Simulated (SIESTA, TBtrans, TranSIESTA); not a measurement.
# Transport through two Pt(111) faces with their outer planes 3.7 Å apart, part 3 of 5

Wanted: T(E) and the current-voltage curve of two Pt(111) faces with their outer planes 3.7 Å apart. The current runs along the third cell vector; the first and last atoms are layers of the leads.

SIESTA 5.4.2, TranSIESTA 5.4.2 and TBtrans 5.4.2; PBE, numerical atomic orbitals (SZP), PseudoDojo norm-conserving files converted to PSML; Green functions with half-infinite leads (the session's first sound run).

So far, transmission at the Fermi level: step 4 (transmission at zero bias) 0.423. Also open channels of the lead: step 4 1.72.

## Step 5: Self-consistent junction under bias, bias 0.25 V

This step: PBE, numerical atomic orbitals (SZP), PseudoDojo norm-conserving files converted to PSML; open system by non-equilibrium Green functions (TranSIESTA 5.4.2).

The lower lead's level is set to +0.125 eV and the upper one's to -0.125 eV. The run starts from the density of the voltage before, since a large jump in bias often fails to converge.

The input, DEV.fdf:

```
SystemLabel DEV
NumberOfAtoms 12
NumberOfSpecies 1
%block ChemicalSpeciesLabel
  1 78 Pt
%endblock ChemicalSpeciesLabel
LatticeConstant 1.0 Ang
%block LatticeVectors
  2.807214 0.000000 0.000000
  1.403607 2.431119 0.000000
  0.000000 0.000000 28.912886
%endblock LatticeVectors
AtomicCoordinatesFormat Ang
%block AtomicCoordinatesAndAtomicSpecies
  0.000000 0.000000 1.146040 1
  1.403607 0.810373 3.438121 1
  2.807214 1.620746 5.730201 1
  0.000000 0.000000 8.022282 1
  1.403607 0.810373 10.314363 1
  2.807214 1.620746 12.606443 1
  0.000000 0.000000 16.306443 1
  1.403607 0.810373 18.598524 1
  2.807214 1.620746 20.890604 1
  0.000000 0.000000 23.182685 1
  1.403607 0.810373 25.474765 1
  2.807214 1.620746 27.766846 1
%endblock AtomicCoordinatesAndAtomicSpecies
XC.Functional GGA
XC.Authors PBE
PAO.BasisSize SZP
PAO.EnergyShift 0.01 Ry
PAO.SplitNorm 0.15
Mesh.Cutoff 300 Ry
ElectronicTemperature 300 K
Spin non-polarized
MaxSCFIterations 120
SCF.MustConverge true
SCF.DM.Tolerance 0.002
SCF.H.Tolerance 0.03 eV
TS.SCF.DM.Tolerance 0.0001
TS.SCF.H.Tolerance 3.675e-04 Ry
SCF.Mixer.Method Pulay
SCF.Mixer.Weight 0.05
SCF.Mixer.History 4
WriteMullikenPop 1
%block kgrid.MonkhorstPack
  10 0 0 0.0
  0 10 0 0.0
  0 0 2 0.0
%endblock kgrid.MonkhorstPack
%block TS.Elecs
  Left
  Right
%endblock TS.Elecs
%block TS.Elec.Left
  HS ELEC.TSHS
  DM-init bulk
  chemical-potential Left
  semi-inf-direction -A3
  electrode-position 1
  bulk true
  Eta 0.0001 eV
  Out-of-core true
  tbt.Out-of-core false
%endblock TS.Elec.Left
%block TS.Elec.Right
  HS ELEC.TSHS
  DM-init bulk
  chemical-potential Right
  semi-inf-direction +A3
  electrode-position end -1
  bulk true
  Eta 0.0001 eV
  Out-of-core true
  tbt.Out-of-core false
%endblock TS.Elec.Right
%block TS.ChemPots
  Left
  Right
%endblock TS.ChemPots
%block TS.ChemPot.Left
  mu V/2
  contour.eq
    begin
      C-Left
      T-Left
    end
%endblock TS.ChemPot.Left
%block TS.Contour.C-Left
  part circle
  from -120.0 eV + V/2 to -10 kT + V/2
  points 40
  method g-legendre
%endblock TS.Contour.C-Left
%block TS.Contour.T-Left
  part tail
  from prev to inf
  points 10
  method g-fermi
%endblock TS.Contour.T-Left
%block TS.ChemPot.Right
  mu -V/2
  contour.eq
    begin
      C-Right
      T-Right
    end
%endblock TS.ChemPot.Right
%block TS.Contour.C-Right
  part circle
  from -120.0 eV - V/2 to -10 kT - V/2
  points 40
  method g-legendre
%endblock TS.Contour.C-Right
%block TS.Contour.T-Right
  part tail
  from prev to inf
  points 10
  method g-fermi
%endblock TS.Contour.T-Right
TS.Elecs.Neglect.Principal true
TS.Contours.Eq.Pole 2.5 eV
%block TS.Contours.nEq
  neq
%endblock TS.Contours.nEq
%block TS.Contour.nEq.neq
  part line
  from -|V|/2 - 5 kT to |V|/2 + 5 kT
  delta 0.02 eV
  method mid-rule
%endblock TS.Contour.nEq.neq
Diag.ParallelOverK true
SaveElectrostaticPotential true
DM.UseSaveDM true
SolutionMethod transiesta
TS.Voltage 0.25 eV
TS.SCF.dQ.Converge false
TS.Contours.nEq.Eta 0.005 eV
```

Launch:

```
> OMP_NUM_THREADS=1 mpirun -n 4 siesta DEV.fdf > main.scf0.25.out
```

What it wrote:

```text
[set-up: chosen lines alone; mixer, timer, moment and ruler lines and repeats of a warning are left out throughout]
                           *  WELCOME TO SIESTA  *
reinit: Reading from file DEV.fdf
reinit: System Label: DEV
Semicore shell(s) with  8 electrons included in the valence for Pt
# WARNING: This information might be incomplete!
siesta: System type = bulk
initatomlists: Number of atoms, orbitals, and projectors:     12   156   384
redata: Spin configuration                          = none
redata: Mesh Cutoff                                 =   300.0000 Ry
redata: Max. number of SCF Iter                     =      120
Total number of electrons:   216.000000
siesta: k-grid: Number of k-points = 116
Electrode: Left has very few k-points in the semi-infinite direction, at least 20 is recommended.
ts: Voltage                                         =    0.2500 Volts
ts: Electronic temperature                          =  300.000000 K
ts: Solution method                                 =    BTD
ts:           >> Electrodes <<
ts: >> Left
ts:   Semi-infinite direction for electrode         = negative wrt. E3
ts:   Chemical shift                                =    0.125000 eV
ts:   Electronic temperature                        =  300.000000 K
ts:   Bulk H, S in electrode region                 =    T
ts: >> Right
ts:   Semi-infinite direction for electrode         = positive wrt. E3
ts:   Chemical shift                                =   -0.125000 eV
ts:   Electronic temperature                        =  300.000000 K
ts:   Bulk H, S in electrode region                 =    T
ts:            >> Residual contour <<
ts:    Number of poles                              =   16
ts:    Number of poles                              =   16
ts:          >> Equilibrium contour <<
ts:         >> non-Equilibrium contour <<
 Left principal cell is perfect!
 Right principal cell is perfect!
Attempting to read DM, EDM from TSDE file... Succeeded...
                     *  WELCOME TO TRANSIESTA  *
InitMesh: MESH = 30 x 30 x 320 = 288000
InitMesh: Mesh cutoff (required, used) =   300.000   338.547 Ry
[...]
transiesta: Charge distribution, target =    216.00000
Total charge                  [Q]  :    215.99930
Device                        [D]  :    107.43829
Left                          [E1] :    53.43988
Left                 / device [C1] :     0.56057
Right                         [E2] :    53.43988
Right                / device [C2] :     0.56056
Other                         [O]  :      0.56012
Excess charge                [dQ]  : -7.04882E-04
ts-q:         D        E1        C1        E2        C2         dQ
ts-q:   107.783    53.440     0.568    53.440     0.551  0.342E+00
[...]
iscf     Eharris(eV)        E_KS(eV)     FreeEng(eV)     dDmax    Ef(eV) dHmax(eV)
ts-scf:    1   -49929.088142   -49957.136836   -49957.136836  0.080382 -3.434565 42.288557
ts-q:   110.114    53.440   -19.719    53.440     0.635 -0.175E+02
ts-scf:    2   -21284.374674   -41823.879185   -41823.879185  6.159818 -3.434565**********
ts-q:   106.765    53.440     0.655    53.440     0.554 -0.585E+00
ts-scf:    3   -51313.707487   -49909.354371   -49909.354371  6.112202 -3.434565103.606658
ts-q:   108.854    53.440     0.622    53.440     0.560  0.148E+01
ts-scf:    4   -49873.930668   -49951.721661   -49951.721661  0.255910 -3.434565 78.649112
ts-q:   107.610    53.440     0.607    53.440     0.548  0.205E+00
ts-scf:    5   -49974.280680   -49970.133587   -49970.133587  0.131191 -3.434565 12.320466
ts-q:   107.424    53.440     0.590    53.440     0.568  0.218E-01
ts-scf:    6   -49957.631622   -49967.059117   -49967.059117  0.076864 -3.434565 19.676981
ts-q:   107.460    53.440     0.576    53.440     0.564  0.397E-01
ts-scf:    7   -49968.453903   -49968.637392   -49968.637392  0.039327 -3.434565 11.146730
ts-q:   106.422    53.440     0.570    53.440     0.579 -0.989E+00
ts-scf:    8   -49889.003482   -49952.260332   -49952.260332  0.083144 -3.434565 59.035387
ts-q:   107.510    53.440     0.584    53.440     0.560  0.934E-01
ts-scf:    9   -49971.042681   -49970.117501   -49970.117501  0.101048 -3.434565  4.604766
ts-q:   107.450    53.440     0.575    53.440     0.558  0.226E-01
ts-scf:   10   -49969.330480   -49969.792803   -49969.792803  0.009953 -3.434565  1.429928
ts-q:   107.521    53.440     0.567    53.440     0.563  0.916E-01
ts-scf:   11   -49969.892606   -49969.898551   -49969.898551  0.011669 -3.434565  3.942541
ts-q:   107.450    53.440     0.568    53.440     0.560  0.181E-01
ts-scf:   12   -49969.408509   -49969.710896   -49969.710896  0.008619 -3.434565  1.036734
ts-q:   107.443    53.440     0.562    53.440     0.560  0.548E-02
[... 52 further cycles ...]
ts-scf:   65   -49969.528267   -49969.526293   -49969.526293  0.000095 -3.434565  0.007018
ts-q:   107.439    53.440     0.562    53.440     0.559  0.121E-03
ts-scf:   66   -49969.526761   -49969.526517   -49969.526517  0.000009 -3.434565  0.007744
ts-q:   107.440    53.440     0.562    53.440     0.559  0.256E-03
ts-scf:   67   -49969.526328   -49969.526349   -49969.526349  0.000039 -3.434565  0.017908
ts-q:   107.440    53.440     0.562    53.440     0.559  0.327E-03
ts-scf:   68   -49969.528747   -49969.527519   -49969.527519  0.000072 -3.434565  0.010237
ts-q:   107.439    53.440     0.562    53.440     0.559  0.902E-04
ts-scf:   69   -49969.524676   -49969.526221   -49969.526221  0.000087 -3.434565  0.008961
ts-q:   107.440    53.440     0.562    53.440     0.559  0.468E-03
ts-scf:   70   -49969.527707   -49969.526791   -49969.526791  0.000118 -3.434565  0.049237
ts-q:   107.439    53.440     0.562    53.440     0.559  0.141E-03
ts-scf:   71   -49969.526311   -49969.526719   -49969.526719  0.000114 -3.434565  0.006913
ts-q:   107.439    53.440     0.562    53.440     0.559 -0.263E-03
ts-scf:   72   -49969.523596   -49969.525384   -49969.525384  0.000033 -3.434565  0.017421
ts-q:   107.439    53.440     0.562    53.440     0.559  0.120E-03
ts-scf:   73   -49969.529485   -49969.527222   -49969.527222  0.000058 -3.434565  0.012617
ts-q:   107.439    53.440     0.562    53.440     0.559  0.989E-04
ts-scf:   74   -49969.527717   -49969.527486   -49969.527486  0.000053 -3.434565  0.012558
ts-q:   107.440    53.440     0.562    53.440     0.559  0.337E-03
ts-scf:   75   -49969.527215   -49969.527222   -49969.527222  0.000078 -3.434565  0.017788
ts-q:   107.439    53.440     0.562    53.440     0.559  0.187E-03
ts-scf:   76   -49969.526761   -49969.527074   -49969.527074  0.000052 -3.434565  0.003719
SCF Convergence by DM+H criterion
max |DM_out - DM_in|         :     0.0000518765
max |H_out - H_in|      (eV) :     0.0037187471
     Q(TS) - Q(dev)          :     0.0001870350
SCF cycle converged after 76 iterations
[...]
siesta: E_KS(eV) =           -42626.2672
[...]
Max    0.366129    constrained
[...]
Max    0.366129    constrained
[...]
transiesta: Charge distribution, target =    216.00000
Total charge                  [Q]  :    216.00019
Device                        [D]  :    107.43948
Left                          [E1] :    53.43988
Left                 / device [C1] :     0.56155
Right                         [E2] :    53.43988
Right                / device [C2] :     0.55928
Other                         [O]  :      0.56012
Excess charge                [dQ]  :  1.87035E-04
[...]
siesta: Final energy (eV):
siesta:  Band Struct. =   -7293.982266
siesta:       Kinetic =   12120.578740
siesta:       Hartree =    9860.621511
siesta:         Edftu =       0.000000
siesta:       Eso     =       0.000000
siesta:    Ext. field =       0.000000
siesta:         Exch. =   -7276.487876
siesta:         Corr. =    -469.930598
siesta:     Bulk bias =       0.000000
siesta:   Exch.-corr. =   -7746.418474
siesta:  Ion-electron =  -33586.683570
siesta:       Ion-ion =  -23274.365383
siesta:       Ekinion =       0.000000
siesta: D3 dispersion =       0.000000
siesta:         Total =  -42626.267176
ts:         E-dN  =       0.235788
ts:     Band Stru =   -3637.658264
ts:       Kinetic =    6066.235091
ts:      Ion-elec =  -34875.599820
ts:         Total =  -49969.527074
siesta:         Fermi =      -3.434565
siesta: Atomic forces (eV/Ang):
siesta:      1   -0.000000   -0.000000   -0.042263
siesta:      2   -0.000169   -0.000902   -0.012555
siesta:      3   -0.001764   -0.004481    0.196239
siesta:      4   -0.000564    0.002666   -0.083431
siesta:      5    0.001421    0.000363   -0.175558
siesta:      6   -0.002684   -0.007596    0.353535
siesta:      7    0.001990    0.004622   -0.366129
siesta:      8   -0.000712   -0.001209    0.188246
siesta:      9   -0.000130   -0.001856   -0.039758
siesta:     10    0.002344    0.007281   -0.085581
siesta:     11    0.000265    0.001108    0.014614
siesta:     12   -0.000000    0.000000   -0.037373
siesta: ----------------------------------------
siesta:    Tot   -0.000001   -0.000004   -0.090013
[...]
WARNING: BASIS_ENTHALPY and BASIS_HARRIS_ENTHALPY files are deprecated. They will be removed in future releases.
[...]
Mulliken Atomic Populations:
Atom #   charge [q] valence [e]  Species
     1     0.000000   18.000000  Pt
     2     0.000060   17.999940  Pt
     3    -0.000772   18.000772  Pt
     4    -0.004736   18.004736  Pt
     5    -0.031070   18.031070  Pt
     6     0.032865   17.967135  Pt
     7     0.038834   17.961166  Pt
     8    -0.029712   18.029712  Pt
     9    -0.006079   18.006079  Pt
    10     0.000382   17.999618  Pt
    11     0.000041   17.999959  Pt
    12     0.000000   18.000000  Pt
--------------------
 Total    -0.000187
[...]
Job completed
Job completed
```

Run time: 4.1 min. Hardware: 4 MPI ranks of Arm Neoverse V1, shared host; peak memory 0.75 GiB.

This step gave:

| Item | Value |
| --- | --- |
| excess charge of the open region | 1.87e-4 e |

Electrostatic, planar mean. Table of potential energy less that at 0 V, bias 0.25 V by z:

```
z (Å)  potential energy less that at 0 V, bias 0.25 V (eV)
    0                                                0.125
    1                                                0.125
    2                                                0.124
    3                                                0.124
    4                                                0.123
    5                                                0.123
    6                                                0.123
    7                                                0.118
    8                                                0.117
    9                                                0.101
   10                                                0.113
   11                                                0.104
   12                                                0.106
   13                                                0.109
   14                                               0.0496
   15                                              -0.0521
   16                                               -0.104
   17                                              -0.1000
   18                                               -0.103
   19                                               -0.107
   20                                              -0.0996
   21                                               -0.112
   22                                               -0.120
   23                                               -0.123
   24                                               -0.123
   25                                               -0.124
   26                                               -0.124
   27                                               -0.125
   28                                               -0.125
```

The open region is not held to a fixed charge; it ends 1.9e-4 electron over neutrality, which is small. Between means over 1.5 Å inside either lead (below z = 12.6 and above 16.3 Å) the potential energy changes by 82.6 % of the bias.

## Step 6: Transmission and current under bias, bias 0.25 V

This step: PBE, numerical atomic orbitals (SZP), PseudoDojo norm-conserving files converted to PSML; open system by non-equilibrium Green functions (TBtrans 5.4.2).

The transmission is formed anew from the Hamiltonian under bias, and the current is its integral weighted by the difference of the leads' Fermi functions.

The input, TBT.fdf:

```
TS.Voltage 0.25 eV
%block TBT.k
  18 0 0 0.0
  0 18 0 0.0
  0 0 1 0.0
%endblock TBT.k
%block TBT.Contour.line
  from -1.02 eV to 1.02 eV
  delta 0.04 eV
  method mid-rule
%endblock TBT.Contour.line
TBT.T.Bulk true
TBT.DOS.Gf true
TBT.T.Eig 0
TBT.Elecs.Eta 0.0001 eV
%include DEV.fdf
```

Launch:

```
> OMP_NUM_THREADS=1 mpirun -n 4 tbtrans TBT.fdf > main.tbt0.25.out
```

What it wrote:

```text
[set-up: chosen lines alone; mixer, timer, moment and ruler lines and repeats of a warning are left out throughout]
                           *  WELCOME TO TBtrans  *
reinit: Reading from file TBT.fdf
reinit: System Label: DEV
tbt: Number of transport k-points = 164
tbt: Electronic temperature (reference)             =  300.0000 K
tbt: Voltage                                        =    0.2500 Volts
tbt:           >> Electrodes <<
tbt: >> Left
tbt:   Chemical shift                               =    0.125000 eV
tbt:   Electronic temperature                       =  300.000000 K
tbt:   Electrode self-energy imaginary Eta          =  0.1000E-03 eV
tbt: >> Right
tbt:   Chemical shift                               =   -0.125000 eV
tbt:   Electronic temperature                       =  300.000000 K
tbt:   Electrode self-energy imaginary Eta          =  0.1000E-03 eV
ts:              >> TBtrans contour <<
 Left principal cell is perfect!
 Right principal cell is perfect!
Region (6): [A]-device
  [ 4 -- 9 ]
  [ 1 -- 3 ]
  [ 4 -- 5 ]
  [ 10 -- 12 ]
  [ 8 -- 9 ]
Region (4): [TRI] device region
tbt: [memory] sum of electrode and sparse: 2.507 MB
tbt: Estimated file size of DEV.TBT.nc: 5.082 MB
[...]
Currents (ensure entire Fermi function window):
Left -> Right, V [V] / I [A]: 0.250000     V / 0.388123E-05 A
Left -> Right, V [V] / P [W]: 0.250000     V / -.532049E-06 W
```

Run time: 20 s. Hardware: 4 MPI ranks; peak memory 0.17 GiB.

Numbers from this step:

```yaml
transmission_at_the_fermi_level: 0.3807
current: 7.76e-6 A, both spins
```

One spin; bias 0.25 V. Transmission against energy, zero at the mean Fermi level:

energy (eV), transmission and a bar from the least value:
```
   -1.000      0.453 ###################
   -0.960      0.453 ###################
   -0.920      0.516 #########################
   -0.880      0.512 ########################
   -0.840      0.495 #######################
   -0.800      0.502 #######################
   -0.720      0.487 ######################
   -0.680      0.525 ##########################
   -0.640      0.485 ######################
   -0.560      0.480 #####################
   -0.520      0.491 ######################
   -0.440      0.548 ############################
   -0.400      0.571 ##############################
   -0.360      0.566 ##############################
   -0.280      0.552 ############################
   -0.240      0.517 #########################
   -0.200      0.482 #####################
   -0.120      0.472 ####################
   -0.080      0.463 ####################
   -0.040      0.471 ####################
    0.000      0.381 ############
    0.040      0.355 #########
    0.080      0.334 #######
    0.120      0.329 #######
    0.200      0.324 ######
    0.240      0.286 ###
    0.280      0.276 ##
    0.360      0.258 
    0.400      0.260 
    0.440      0.266 #
    0.520      0.270 #
    0.560      0.271 #
    0.640      0.273 #
    0.680      0.273 #
    0.720      0.275 ##
    0.800      0.276 ##
    0.840      0.275 ##
    0.880      0.271 #
    0.960      0.264 #
    1.000      0.266 #
```

The current is 7.76 μA for both spins, so I/V is 0.401 G0. TBtrans prints one spin, half of that. By hand: Landauer's sum over the window from -0.125 to 0.125 eV: T at five even points is 0.473, 0.466, 0.381, 0.343, 0.329, Simpson's rule gives a mean of 0.400, and I ≈ 77.48 µS × 0.400 × 0.25 V = 7.75 μA, with sharp Fermi edges.

(Continued in part 4 of 5.)

[Logs are printed without paths, hosts, clocks, repeated set-up lines and the standing remarks that a program may print on its own settings, such as how far it seeks lower states.]

[Hosts, paths, dates, database ids (printed as entryN), source tags and the programs' standing remarks are cut or masked in the printed files.]

[The hand estimate by Mott's formula is printed only where it lies within 25 % of the full integral.]
